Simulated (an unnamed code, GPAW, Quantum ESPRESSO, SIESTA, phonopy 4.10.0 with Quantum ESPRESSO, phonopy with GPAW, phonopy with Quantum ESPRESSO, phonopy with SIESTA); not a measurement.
## NaLiCl2 (R-3m): zone-centre modes from displaced atoms

Wanted: relaxed cell and Γ modes of NaLiCl2 (R-3m), from more than one program.

Program: Quantum ESPRESSO 7.5. Level of theory: DFT LDA, plane waves, GBRV ultrasoft pseudopotentials (first level). Results are calculated unless marked as measured.

The structure was built from a prototype and need not be the compound's stable phase.

## 1. Set-up

The structure is trigonal, space group R-3m (No. 166). Conventional cell: a = 3.808 Å, b = 3.808 Å, c = 18.657 Å, α = 90.00°, β = 90.00°, γ = 120.00°. Li has 6 Cl at 2.69 Å nearest. Na has 6 Cl at 2.69 Å nearest. Nearest to Cl lie 3 Na at 2.69 Å and 3 Li at 2.69 Å. Farther neighbours and most contacts between anions are not listed.

## 2. A first look

A cheap run with smearing and empty bands tells whether the crystal has a gap, which sets the smearing width and the k meshes later on.

This step: DFT LDA, scalar-relativistic, plane waves, PAW; PAW set soft_1 (unnamed code).

input.yaml

```yaml
crystal:
  lattice:
    - [1.90421582, 1.09939952, 6.21914284]
    - [-1.90421582, 1.09939952, 6.21914284]
    - [0.0, -2.19879904, 6.21914284]
  atoms:
    - { symbol: Li, position: [0.0, 0.0, 0.0] }
    - { symbol: Na, position: [0.5, 0.5, 0.5] }
    - { symbol: Cl, position: [0.25, 0.25, 0.25] }
    - { symbol: Cl, position: [0.75, 0.75, 0.75] }
kpoints:
  mp_grid: { grid: [6, 6, 6] }
hamiltonian:
  xc: lda
  pseudopotentials: { kind: paw, paw: { folder: soft_1 }, xc_functional: pbe }
scf:
  occupations: { method: gaussian, width: 0.1 }
output:
  forces: true
  stress: true
  eigenvalues: true
```

Started as:

```
$ dft run input.yaml --threads 4 --pin off --max-ram 9216MiB --backend cpu --events-out ev --progress --plain --runs-dir out
```

Numbers of over 12 decimals in the logs are rounded to 6 here.

Log:

```text
basis.fft_grid_basis auto: the FFT boxes are laid along the combinations [[1, 0, -1], [0, 1, -1], [0, 0, 1]] of the cell's own vectors, 3.808, 3.808 and 6.596 Å long. The dense box has 27×27×45 points. Along the cell's own vectors, as sized, it would have 45×45×45, 2.78 times as many. Of the 12 symmetry operations that the crystal satisfies within crystal.symmetry.tolerance (time reversal apart; of a slab, those that [...]
Engine: dft, aarch64-unknown-linux-gnu
Pseudopotentials: kind: paw
Pseudopotential: Li, paw, valence charge 3, recommended cutoff 420 eV (normal), soft_1/Li.paw
Pseudopotential: Na, paw, valence charge 9, recommended cutoff 420 eV (normal), soft_1/Na.paw
Pseudopotential: Cl, paw, valence charge 7, recommended cutoff 420 eV (normal), soft_1/Cl.paw
Functional definition: SPW92
  exchange = slater_x
  correlation = pw_c
Crystal: 4 atoms, lattice volume = 78.118 Å³
[...]
E_smearing   = -0.000000  (= −TS)
  E_closure    = 0.000000  (closes the sum)
  Σ components = -3763.616537   (vs F -3763.616537, Δ=0.00e0)
--- Forces (eV/Å), atoms counted from 1 ---
  atom   1  Li    -0.00000000     0.00000000     0.00000000
  atom   2  Na    -0.00000000     0.00000000     0.00000000
  atom   3  Cl     0.00000000     0.00000000     0.53226123
  atom   4  Cl    -0.00000000    -0.00000000    -0.53226123
  max |Σ_I F_I| component: 6.86e-29 eV/Å
--- Stress (GPa, compression-positive) ---
       -2.188401       0.000000       0.000000
        0.000000      -2.188401       0.000000
        0.000000       0.000000      -2.243782
  P = ⅓ Tr σ = -2.2069 GPa (-22.069 kbar)
--- Band table (eV; the first three rows and the last of 32) ---
  k-point 0: bands = [... 9 lower, 0.8492, 1.1313, 1.1329, 1.1329, 6.3879, 7.7446, 10.8457, 10.8457]
  k-point 1: bands = [... 9 lower, 0.5083, 0.7498, 1.0008, 1.0318, 7.1986, 8.5299, 10.4182, 11.1773]
  k-point 2: bands = [... 9 lower, -0.4547, 0.5689, 0.6877, 0.7515, 8.4653, 9.1594, 10.5284, 10.5450]
  k-point 31: bands = [... 9 lower, 0.9445, 0.9445, 1.0276, 1.0276, 7.4499, 7.9113, 11.0821, 11.1113]
[key lines of the parts left out:]
SCF converged after 8 iterations
Free energy (F): -3763.616537 eV
Fermi energy:    3.761236 eV
```

The job ended after 0.71 s (4 threads of Arm Neoverse V2, shared host; peak memory 0.33 GiB).

Numbers from this step:

```
pressure          : -2.207 GPa
gap on the k-mesh : 5.255 eV
volume per atom   : 19.53 Å³
```

A gap of 5.3 eV opens on this mesh, so the crystal is taken as an insulator; the start stands at -2.2 GPa.

## 3. The level's own cell, Quantum ESPRESSO LDA

A level has its own equilibrium cell, which is sought here; levels that aren't relaxed below take the first one's cell. Plane waves with GBRV ultrasoft potentials: the basis doesn't move with the atoms and converges with the cutoff.

This step: DFT LDA, plane waves, GBRV ultrasoft pseudopotentials (Quantum ESPRESSO 7.5).

relax.py

```python
import os
import numpy as np
from ase.io import read, write
from ase.calculators.espresso import Espresso, EspressoProfile
from ase.constraints import FixSymmetry
from ase.optimize import BFGS
from ase.filters import FrechetCellFilter

def calculator(label):
    return Espresso(profile=EspressoProfile(command='mpirun -n 4 pw.x -nk 4', pseudo_dir=os.path.abspath('pseudo')), directory=label,
                    pseudopotentials={'Li': 'Li.upf', 'Na': 'Na.upf', 'Cl': 'Cl.upf'}, kpts=(6, 6, 6),
                    input_data=dict(ecutwfc=61.0, ecutrho=366.0, occupations='smearing', smearing='gaussian', degauss=0.002, conv_thr=1e-10,
                                    mixing_beta=0.7, electron_maxstep=200, tprnfor=True, tstress=True, disk_io='none'))

atoms = read('POSCAR')
atoms.set_constraint(FixSymmetry(atoms, symprec=1e-3))
atoms.calc = calculator('relax')
opt = BFGS(FrechetCellFilter(atoms), trajectory='relax.traj')
if not opt.run(fmax=0.002, steps=80):
    raise RuntimeError('relaxation not converged')
print('cell', atoms.cell.cellpar().round(4), 'volume per atom', round(atoms.get_volume() / len(atoms), 4))
```

POSCAR

```
Li Na Cl
 1.0000000000000000
     1.9042158199999999    1.0993995200000000    6.2191428399999999
    -1.9042158199999999    1.0993995200000000    6.2191428399999999
     0.0000000000000000   -2.1987990399999999    6.2191428399999999
 Li  Na  Cl 
   1   1   2
Direct
  0.0000000000000000 -0.0000000000000000 -0.0000000000000000
  0.5000000000000000  0.5000000000000000  0.5000000000000000
  0.2500000000000000  0.2500000000000000  0.2500000000000000
  0.7500000000000000  0.7500000000000000  0.7500000000000001
```

Started as:

```
$ python relax.py
```

Log:

```text
[banners, grids, parts of the stress and lines that vanish by symmetry left out]
[clock times left out]
Step          Energy          fmax
BFGS:    0    -2401.845142        0.549668
BFGS:    1    -2401.856361        0.522438
BFGS:    2    -2401.964629        0.252526
BFGS:    3    -2401.971711        0.146980
[...]
BFGS:   14    -2401.981559        0.004919
BFGS:   15    -2401.981562        0.001376
cell [ 6.4552  6.4552  6.4552 33.0916 33.0916 33.0916] volume per atom 17.842
```

The steps of the relaxation:

| step | energy less that of the first step (eV) | largest force (eV/Å) | volume (Å³) |
| --- | --- | --- | --- |
| 1 | 0.0000 | 0.5497 | 78.12 |
| 2 | -0.0112 | 0.5229 | 77.90 |
| 3 | -0.1195 | 0.2586 | 72.79 |
| 4 | -0.1266 | 0.0548 | 73.76 |
| 5 | -0.1275 | 0.0750 | 73.53 |
| 6 | -0.1310 | 0.1100 | 72.59 |
| 7 | -0.1338 | 0.0935 | 71.74 |
| 8 | -0.1356 | 0.0315 | 71.20 |
| 9 | -0.1358 | 0.0017 | 71.25 |
| 10 | -0.1359 | 0.0048 | 71.32 |
| 11 | -0.1359 | 0.0078 | 71.37 |
| 12 | -0.1360 | 0.0134 | 71.46 |
| 13 | -0.1362 | 0.0161 | 71.53 |
| 14 | -0.1364 | 0.0125 | 71.52 |
| 15 | -0.1364 | 0.0048 | 71.43 |
| 16 | -0.1364 | 0.0006 | 71.37 |

```
conventional cell, symmetrised  before   after  change
                         a (Å)   3.808   3.677  -3.5 %
                         b (Å)   3.808   3.677  -3.5 %
                         c (Å)  18.657  18.289  -2.0 %
              volume (Å³/atom)   19.53   17.84  -8.6 %
```

The atoms that moved most (Å, as changes of fractional coordinates times the final cell):

| atom | dx | dy | dz | length |
| --- | --- | --- | --- | --- |
| Cl4 | 0.000 | 0.000 | -0.142 | 0.142 |
| Cl3 | 0.000 | 0.000 | 0.142 | 0.142 |

Final coordinates:

```cif
data_structure
_symmetry_space_group_name_H-M 'P 1'
_symmetry_Int_Tables_number 1
_cell_length_a 6.4552
_cell_length_b 6.4552
_cell_length_c 6.4552
_cell_angle_alpha 33.092
_cell_angle_beta 33.092
_cell_angle_gamma 33.092
_cell_volume 71.37
loop_
_atom_site_label
_atom_site_type_symbol
_atom_site_fract_x
_atom_site_fract_y
_atom_site_fract_z
_atom_site_occupancy
Li1 Li 0.00000 0.00000 0.00000 1
Na2 Na 0.50000 0.50000 0.50000 1
Cl3 Cl 0.25778 0.25778 0.25778 1
Cl4 Cl 0.74222 0.74222 0.74222 1
```

Numbers from this step:

- volume per atom: 17.84 Å³

The cutoff is raised for this step, since the stress converges more slowly than the forces and a low one would shrink the cell.

## 4. Forces on displaced atoms, Quantum ESPRESSO LDA (own cell)

At the zone centre all cells move alike, so single atoms of the unit cell are moved, by 0.02 Å along the few directions that symmetry leaves unlike.

forces.py

```python
import os
import numpy as np
from ase.io import read, write
from ase.calculators.espresso import Espresso, EspressoProfile
from glob import glob

def calculator(label):
    return Espresso(profile=EspressoProfile(command='mpirun -n 4 pw.x -nk 4', pseudo_dir=os.path.abspath('pseudo')), directory=label,
                    pseudopotentials={'Li': 'Li.upf', 'Na': 'Na.upf', 'Cl': 'Cl.upf'}, kpts=(6, 6, 6),
                    input_data=dict(ecutwfc=45.0, ecutrho=270.0, occupations='smearing', smearing='gaussian', degauss=0.002, conv_thr=1e-10,
                                    mixing_beta=0.7, electron_maxstep=200, tprnfor=True, tstress=False, disk_io='none'))

forces = []
for name in sorted(glob('POSCAR-*')):
    atoms = read(name, format='vasp')
    atoms.calc = calculator(name.replace('POSCAR', 'disp'))
    forces.append(atoms.get_forces())
    print(name, 'energy', round(atoms.get_potential_energy(), 6), 'eV  largest force', round(float(abs(forces[-1]).max()), 5), 'eV/A', flush=True)
np.save('forces.npy', np.array(forces))
```

POSCAR

```
Li Na Cl
 1.0000000000000000
     1.8383367098673489    1.0613641943030827    6.0962431999999982
    -1.8383367098673482    1.0613641943030823    6.0962431999999982
     0.0000000000000000   -2.1227283886061730    6.0962432000000000
 Li  Na  Cl 
   1   1   2
Direct
  0.0000000000000000 -0.0000000000000000 -0.0000000000000000
  0.5000000000000000  0.4999999999999999  0.5000000000000000
  0.2577751000000000  0.2577751000000000  0.2577751000000000
  0.7422248999999997  0.7422249000000000  0.7422249000000001
```

displace.py

```python
import phonopy
from phonopy.interface.calculator import read_crystal_structure, write_supercells_with_displacements

cell, info = read_crystal_structure('POSCAR', interface_mode='vasp')
ph = phonopy.Phonopy(cell, supercell_matrix=[1, 1, 1], primitive_matrix='P')
ph.generate_displacements(distance=0.02)
write_supercells_with_displacements('vasp', ph.supercell, ph.supercells_with_displacements)
ph.save('phonopy_disp.yaml')
print(len(ph.supercells_with_displacements), 'displaced supercells of', len(ph.supercell), 'atoms')
```

Started as:

```
$ python displace.py
$ python forces.py
```

Log:

```text
POSCAR-001 energy -2401.976693 eV  largest force 0.04703 eV/A
POSCAR-002 energy -2401.976451 eV  largest force 0.06997 eV/A
POSCAR-003 energy -2401.976508 eV  largest force 0.06543 eV/A
POSCAR-004 energy -2401.976486 eV  largest force 0.06645 eV/A
```

The largest force components lie between 0.047 and 0.070 eV/Å. The forces are taken at 45 Ry, well under the cutoff of the relaxation, so they carry a larger basis error.

## 5. From forces to phonons, Quantum ESPRESSO LDA (own cell)

Forces over shifts give the constants, symmetry fills in the rest, and the drift of the forces is removed so that the acoustic modes vanish at Γ.

phonons.py

```python
import numpy as np
import phonopy

ph = phonopy.load('phonopy_disp.yaml', produce_fc=False, is_nac=False)
f = np.load('forces.npy')
ph.forces = f - f.mean(axis=1, keepdims=True)
ph.produce_force_constants()
ph.symmetrize_force_constants()
ph.run_qpoints([[0, 0, 0]])
print('THz', np.round(ph.qpoints.frequencies[0], 3))
ph.set_irreps([0, 0, 0], degeneracy_tolerance=0.05)
ph.show_irreps()
```

Started as:

```
$ python phonons.py
```

Log:

```text
THz [-0.     0.     0.     3.84   3.84   5.338  5.338  6.06   6.106  6.106
  6.147 10.034]

-------------------------------
  Irreducible representations
-------------------------------
q-point: [0. 0. 0.]
Point group: -3m
Point group at q-point: -3m

Original rotation matrices:

     1         2         3         4         5         6
 --------  --------  --------  --------  --------  --------
  1  0  0  -1  0  0   0  0  1   0  0 -1   0  1  0   0 -1  0
  0  1  0   0 -1  0   1  0  0  -1  0  0   0  0  1   0  0 -1
  0  0  1   0  0 -1   0  1  0   0 -1  0   1  0  0  -1  0  0

     7         8         9        10        11        12
 --------  --------  --------  --------  --------  --------
  0  0 -1   0  0  1   0 -1  0   0  1  0  -1  0  0   1  0  0
  0 -1  0   0  1  0  -1  0  0   1  0  0   0  0 -1   0  0  1
 -1  0  0   1  0  0   0  0 -1   0  0  1   0 -1  0   0  1  0

Transformation matrix:

 0.667 -0.333 -0.333
 0.333  0.333 -0.667
 0.333  0.333  0.333

Rotation matrices after transformation matrix:

     E         i        C3        S6        C3        S6
 --------  --------  --------  --------  --------  --------
  1  0  0  -1  0  0   0 -1  0   0  1  0  -1  1  0   1 -1  0
  0  1  0   0 -1  0   1 -1  0  -1  1  0  -1  0  0   1  0  0
  0  0  1   0  0 -1   0  0  1   0  0 -1   0  0  1   0  0 -1

    C2'       sgd       C2'       sgd       C2'       sgd
 --------  --------  --------  --------  --------  --------
  0  1  0   0 -1  0   1 -1  0  -1  1  0  -1  0  0   1  0  0
  1  0  0  -1  0  0   0 -1  0   0  1  0  -1  1  0   1 -1  0
  0  0 -1   0  0  1   0  0 -1   0  0  1   0  0 -1   0  0  1

Character table:

  1 (   0.000): Not found. Try adjusting tolerance value in IRREPS.
    ( 3,   0.0) ( 3, 180.0) ( 0,   0.0) ( 0,   0.0) ( 0,   0.0) ( 0,   0.0)
    ( 1, 180.0) ( 1,   0.0) ( 1, 180.0) ( 1,   0.0) ( 1, 180.0) ( 1,   0.0)

  4 (   3.840): Eg
    ( 2,   0.0) ( 2,   0.0) ( 1, 180.0) ( 1, 180.0) ( 1, 180.0) ( 1, 180.0)
    ( 0,   0.0) ( 0,   0.0) ( 0,   0.0) ( 0,   0.0) ( 0,   0.0) ( 0,   0.0)

  6 (   5.338): Eu
    ( 2,   0.0) ( 2, 180.0) ( 1, 180.0) ( 1,   0.0) ( 1, 180.0) ( 1,   0.0)
    ( 0,   0.0) ( 0,   0.0) ( 0,   0.0) ( 0,   0.0) ( 0,   0.0) ( 0,   0.0)

  8 (   6.060): Not found. Try adjusting tolerance value in IRREPS.
    ( 4,   0.0) ( 2, 180.0) ( 1,   0.0) ( 1,   0.0) ( 1,   0.0) ( 1,   0.0)
    ( 0,   0.0) ( 2,   0.0) ( 0,   0.0) ( 2,   0.0) ( 0,   0.0) ( 2,   0.0)

 12 (  10.034): A2u
    ( 1,   0.0) ( 1, 180.0) ( 1,   0.0) ( 1, 180.0) ( 1,   0.0) ( 1, 180.0)
    ( 1, 180.0) ( 1,   0.0) ( 1, 180.0) ( 1,   0.0) ( 1, 180.0) ( 1,   0.0)
```

Numbers from this step:

| Property | Result |
| --- | --- |
| highest optical zone-centre mode (no LO-TO term) | 334.7 cm⁻¹ |
| lowest optical zone-centre mode | 128.1 cm⁻¹ |

No LO-TO term; unit eigenvectors of the mass-weighted matrix. The modes at Γ (shares of kinetic energy by element, %):

```csv
mode,frequency (cm⁻¹),Li %,Na %,Cl %
1,0.0,7,23,70
2,0.0,7,23,70
3,0.0,7,23,70
4,128.1,0,0,100
5,128.1,0,0,100
6,178.1,20,69,11
7,178.1,20,69,11
8,202.1,0,0,100
9,203.7,73,8,18
10,203.7,73,8,18
11,205.0,10,61,29
12,334.7,83,16,0
```

Displacements in mode 4 (128.1 cm⁻¹), the largest set to 1:
```
Li1  0.00  0.00  0.00
Na2  0.00  0.00  0.00
Cl3 -0.03  1.00  0.00
Cl4  0.03 -1.00  0.00
```

Displacements in mode 6 (178.1 cm⁻¹), the largest set to 1:
```
Li1  0.03 -0.97  0.00
Na2 -0.03  1.00  0.00
Cl3  0.01 -0.23  0.00
Cl4  0.01 -0.23  0.00
```

The lowest optical mode at Γ lies at 128 cm⁻¹.

## 6. The level's own cell, GPAW LDA

A level has its own equilibrium cell, which is sought here; levels that aren't relaxed below take the first one's cell. Plane waves don't move with the atoms and converge with the cutoff; the PAW setups add fixed atomic parts.

This step: DFT LDA, scalar-relativistic, plane waves, GPAW PAW setups (GPAW 26.7.0).

relax.py

```python
import os
import numpy as np
from ase.io import read, write
from gpaw import GPAW, PW, FermiDirac
from ase.constraints import FixSymmetry
from ase.optimize import BFGS
from ase.filters import FrechetCellFilter

def calculator(label):
    return GPAW(mode=PW(850), xc='LDA', kpts={'size': (6, 6, 6), 'gamma': True}, occupations=FermiDirac(0.01),
                convergence={'forces': 1e-4, 'density': 1e-7}, maxiter=200, txt=label + '.txt')

atoms = read('POSCAR')
atoms.set_constraint(FixSymmetry(atoms, symprec=1e-3))
atoms.calc = calculator('relax')
opt = BFGS(FrechetCellFilter(atoms), trajectory='relax.traj')
if not opt.run(fmax=0.002, steps=80):
    raise RuntimeError('relaxation not converged')
print('cell', atoms.cell.cellpar().round(4), 'volume per atom', round(atoms.get_volume() / len(atoms), 4))
```

POSCAR is that of step 4.

Started as:

```
$ mpirun -n 4 gpaw python relax.py
```

Log:

```text
[clock times left out]
Step          Energy          fmax
BFGS:    0      -15.405616        0.033174
BFGS:    1      -15.405669        0.030708
BFGS:    2      -15.406119        0.009213
BFGS:    3      -15.406125        0.008525
BFGS:    4      -15.406170        0.004912
BFGS:    5      -15.406178        0.003755
BFGS:    6      -15.406179        0.003488
BFGS:    7      -15.406178        0.003261
BFGS:    8      -15.406178        0.002462
BFGS:    9      -15.406179        0.001982
cell [ 6.4636  6.4636  6.4636 33.1269 33.1269 33.1269] volume per atom 17.9462
cell [ 6.4636  6.4636  6.4636 33.1269 33.1269 33.1269] volume per atom 17.9462
cell [ 6.4636  6.4636  6.4636 33.1269 33.1269 33.1269] volume per atom 17.9462
cell [ 6.4636  6.4636  6.4636 33.1269 33.1269 33.1269] volume per atom 17.9462
```

Step by step:

| step | energy less that of the first step (eV) | largest force (eV/Å) | volume (Å³) |
| --- | --- | --- | --- |
| 1 | 0.0000 | 0.0332 | 71.37 |
| 2 | -0.0001 | 0.0307 | 71.39 |
| 3 | -0.0005 | 0.0070 | 71.67 |
| 4 | -0.0005 | 0.0072 | 71.68 |
| 5 | -0.0006 | 0.0049 | 71.79 |
| 6 | -0.0006 | 0.0016 | 71.81 |
| 7 | -0.0006 | 0.0004 | 71.80 |
| 8 | -0.0006 | 0.0007 | 71.80 |
| 9 | -0.0006 | 0.0015 | 71.79 |
| 10 | -0.0006 | 0.0020 | 71.78 |

```csv
"conventional cell, symmetrised",before,after,change
a (Å),3.677,3.685,+0.2 %
b (Å),3.677,3.685,+0.2 %
c (Å),18.289,18.310,+0.1 %
volume (Å³/atom),17.84,17.95,+0.6 %
```

The relaxed structure:

```cif
data_structure
_symmetry_space_group_name_H-M 'P 1'
_symmetry_Int_Tables_number 1
_cell_length_a 6.4636
_cell_length_b 6.4636
_cell_length_c 6.4636
_cell_angle_alpha 33.127
_cell_angle_beta 33.127
_cell_angle_gamma 33.127
_cell_volume 71.78
loop_
_atom_site_label
_atom_site_type_symbol
_atom_site_fract_x
_atom_site_fract_y
_atom_site_fract_z
_atom_site_occupancy
Li1 Li 0.00000 0.00000 0.00000 1
Na2 Na 0.50000 0.50000 0.50000 1
Cl3 Cl 0.25743 0.25743 0.25743 1
Cl4 Cl 0.74257 0.74257 0.74257 1
```

Numbers from this step:

- volume per atom: 17.95 Å³

Its volume is 0.6 % above that of the first level. The cutoff is raised for this step, since the stress converges more slowly than the forces and a low one would shrink the cell.

## 7. Forces on displaced atoms, GPAW LDA (own cell)

forces.py

```python
import os
import numpy as np
from ase.io import read, write
from gpaw import GPAW, PW, FermiDirac
from glob import glob
from ase.parallel import parprint, world

def calculator(label):
    return GPAW(mode=PW(650), xc='LDA', kpts={'size': (6, 6, 6), 'gamma': True}, occupations=FermiDirac(0.01),
                convergence={'forces': 1e-4, 'density': 1e-7}, maxiter=200, txt=label + '.txt')

forces = []
for name in sorted(glob('POSCAR-*')):
    atoms = read(name, format='vasp')
    atoms.calc = calculator(name.replace('POSCAR', 'disp'))
    forces.append(atoms.get_forces())
    parprint(name, 'energy', round(atoms.get_potential_energy(), 6), 'eV  largest force', round(float(abs(forces[-1]).max()), 5), 'eV/A', flush=True)
if world.rank == 0:
    np.save('forces.npy', np.array(forces))
```

POSCAR

```
Li Na Cl
 1.0000000000000000
     1.8426231995366342    1.0638390002675211    6.1033693000000007
    -1.8426231995366327    1.0638390002675215    6.1033693000000016
     0.0000000000000000   -2.1276780005350551    6.1033693000000024
 Li  Na  Cl 
   1   1   2
Direct
  0.0000000000000000 -0.0000000000000000 -0.0000000000000000
  0.5000000000000001  0.5000000000000000  0.5000000000000000
  0.2574315000000000  0.2574315000000000  0.2574315000000000
  0.7425684999999997  0.7425685000000001  0.7425684999999999
```

displace.py is that of step 4.

Started as:

```
$ python displace.py
$ mpirun -n 4 gpaw python forces.py
```

Log:

```text
POSCAR-001 energy -15.399388 eV  largest force 0.0476 eV/A
POSCAR-002 energy -15.39916 eV  largest force 0.06913 eV/A
POSCAR-003 energy -15.399164 eV  largest force 0.06726 eV/A
POSCAR-004 energy -15.399243 eV  largest force 0.06316 eV/A
```

Numbers from this step:

| Quantity | Value |
| --- | --- |
| net force left over, by displaced cell | 0, 0, 0, 0 eV/Å |

The largest force components lie between 0.048 and 0.069 eV/Å. The forces are taken at 650 eV, well under the cutoff of the relaxation, so they carry a larger basis error.

[end of part 1 of 2]

[Host names and launcher messages were left out of these logs when they were recorded.]

[Logs are printed without paths, hosts, clocks, repeated set-up lines and the standing remarks that a program may print on its own settings, such as how far it seeks lower states.]

[Hosts, paths, dates, database ids (printed as entryN), source tags and the programs' standing remarks are cut or masked in the printed files.]
